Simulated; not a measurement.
# Series on Zr2CO2 MXene, 4 layers, by slide in units of a1 + 2 a2

How does the energy change as layers slide over each other?

Computed with an electronic-structure code: Kohn-Sham DFT, PBE+D4, PAW (set soft_2). Every run is a single point, with the atoms held where the recipe put them (cutoff of the plane-wave runs 420 eV, fixed occupations).

First member: 4 layers of Zr2CO2 MXene (a = 3.31 Å), 2 x 2 cells, biaxial strain +2 %, every second layer slid by 0.000 of a1 + 2 a2; facing planes 2.84, 2.72, 2.82 Å apart; 14 Å of vacuum.

Last member: 4 layers of Zr2CO2 MXene (a = 3.31 Å), 2 x 2 cells, biaxial strain +2 %, every second layer slid by 0.833 of a1 + 2 a2; facing planes 2.84, 2.72, 2.82 Å apart; 14 Å of vacuum.

The members:

| slide in units of a1 + 2 a2 | reduced formula | atoms | valence electrons | k-mesh | basis |
| --- | --- | --- | --- | --- | --- |
| 0 | Zr2CO2 | 80 | 640 | 2×2×1 | plane waves |
| 0.1667 | Zr2CO2 | 80 | 640 | 2×2×1 | plane waves |
| 0.3333 | Zr2CO2 | 80 | 640 | 2×2×1 | plane waves |
| 0.5 | Zr2CO2 | 80 | 640 | 2×2×1 | plane waves |
| 0.6667 | Zr2CO2 | 80 | 640 | 2×2×1 | plane waves |
| 0.8333 | Zr2CO2 | 80 | 640 | 2×2×1 | plane waves |

The input of the first member, without its atom lines; other members have their own cell and atoms, and may differ in mesh, basis and outputs:

```yaml
crystal:
  lattice:
    - [6.7524, 0.0, 0.0]
    - [-3.3762, 5.84775, 0.0]
    - [0.0, 0.0, 40.78]
  atoms:
    [... 80 lines ...]
kpoints:
  mp_grid: { grid: [2, 2, 1] }
hamiltonian:
  xc: pbe
  dispersion: d4
scf:
  occupations: { method: fixed }
output:
  forces: true
  populations: true
  dos:
    method: { smearing: { sigma: 0.1 } }
    de: 0.1
    projected:
      site_lists:
        C: [C]
        O: [O]
        Zr: [Zr]
        layer_1: [0, 1, 2, 3, 4, 5, 6, 7, 8, 9, 10, 11, 12, 13, 14, 15, 16, 17, 18, 19]
        layer_2: [20, 21, 22, 23, 24, 25, 26, 27, 28, 29, 30, 31, 32, 33, 34, 35, 36, 37, 38, 39]
        layer_3: [40, 41, 42, 43, 44, 45, 46, 47, 48, 49, 50, 51, 52, 53, 54, 55, 56, 57, 58, 59]
        layer_4: [60, 61, 62, 63, 64, 65, 66, 67, 68, 69, 70, 71, 72, 73, 74, 75, 76, 77, 78, 79]
  eigenvalues: true
  write_density: true
  write_potential: true
  volumetric_format: npy
```

Q: What do these runs give, and what do they cost?

Results; charges are mean Löwdin charges in e:

| slide in units of a1 + 2 a2 | energy less the first member's (meV/atom) | r.m.s. force (eV/Å) | gap (eV) | q(Zr) | q(O) | q(C) |
| --- | --- | --- | --- | --- | --- | --- |
| 0 | 0.0 | 0.432 | 0.745 | +1.20 | -0.65 | -0.93 |
| 0.1667 | 9.0 | 0.422 | 0.802 | +1.20 | -0.65 | -0.92 |
| 0.3333 | 17.0 | 0.417 | 0.816 | +1.19 | -0.65 | -0.92 |
| 0.5 | 14.1 | 0.418 | 0.839 | +1.19 | -0.65 | -0.92 |
| 0.6667 | 14.7 | 0.416 | 0.844 | +1.19 | -0.65 | -0.92 |
| 0.8333 | 8.3 | 0.422 | 0.801 | +1.20 | -0.65 | -0.92 |

The gap is that between the highest filled and lowest empty Kohn-Sham level on the run's k-points; surface or edge levels can set it, and semilocal functionals tend to put gaps under measured ones. The projection misses up to 0.033 e an atom, so the charges add up to more than the cell's charge.

Bonds in each cell, which the recipe sets and DFT didn't move; cutoffs follow each cell's own g(r) within set bounds (mean length in Å, and neighbours of the second kind about the first):

| slide in units of a1 + 2 a2 | O-Zr length | O-Zr count | C-Zr length | C-Zr count |
| --- | --- | --- | --- | --- |
| 0 | 2.160 | 3.00 | 2.382 | 6.00 |
| 0.1667 | 2.160 | 3.00 | 2.382 | 6.00 |
| 0.3333 | 2.160 | 3.00 | 2.382 | 6.00 |
| 0.5 | 2.160 | 3.00 | 2.382 | 6.00 |
| 0.6667 | 2.160 | 3.00 | 2.382 | 6.00 |
| 0.8333 | 2.160 | 3.00 | 2.382 | 6.00 |

Cost on 8 threads of Arm Neoverse V1, shared host:

| slide in units of a1 + 2 a2 | atoms | basis | k-mesh | SCF cycles | time | host memory (GiB) |
| --- | --- | --- | --- | --- | --- | --- |
| 0 | 80 | plane waves | 2×2×1 | 12 | 95 s | 11 |
| 0.1667 | 80 | plane waves | 2×2×1 | 12 | 91 s | 11 |
| 0.3333 | 80 | plane waves | 2×2×1 | 12 | 89 s | 11 |
| 0.5 | 80 | plane waves | 2×2×1 | 12 | 90 s | 11 |
| 0.6667 | 80 | plane waves | 2×2×1 | 12 | 84 s | 11 |
| 0.8333 | 80 | plane waves | 2×2×1 | 12 | 84 s | 11 |

Times include the outputs that each run asked for, on hosts shared with other jobs.

What the series shows: The energy along this periodic path is lowest at 0 and highest at 0.333, 17.0 meV/atom apart. The layers are rigid and their gaps are held, which tends to overstate such barriers. The gap lies between 0.745 and 0.844 eV; the mesh is coarse and needn't hold the band edges.

[Logs are printed without paths, hosts, clocks, repeated set-up lines and the standing remarks that a program may print on its own settings, such as how far it seeks lower states.]

[Hosts, paths, dates, database ids (printed as entryN), source tags and the programs' standing remarks are cut or masked in the printed files.]
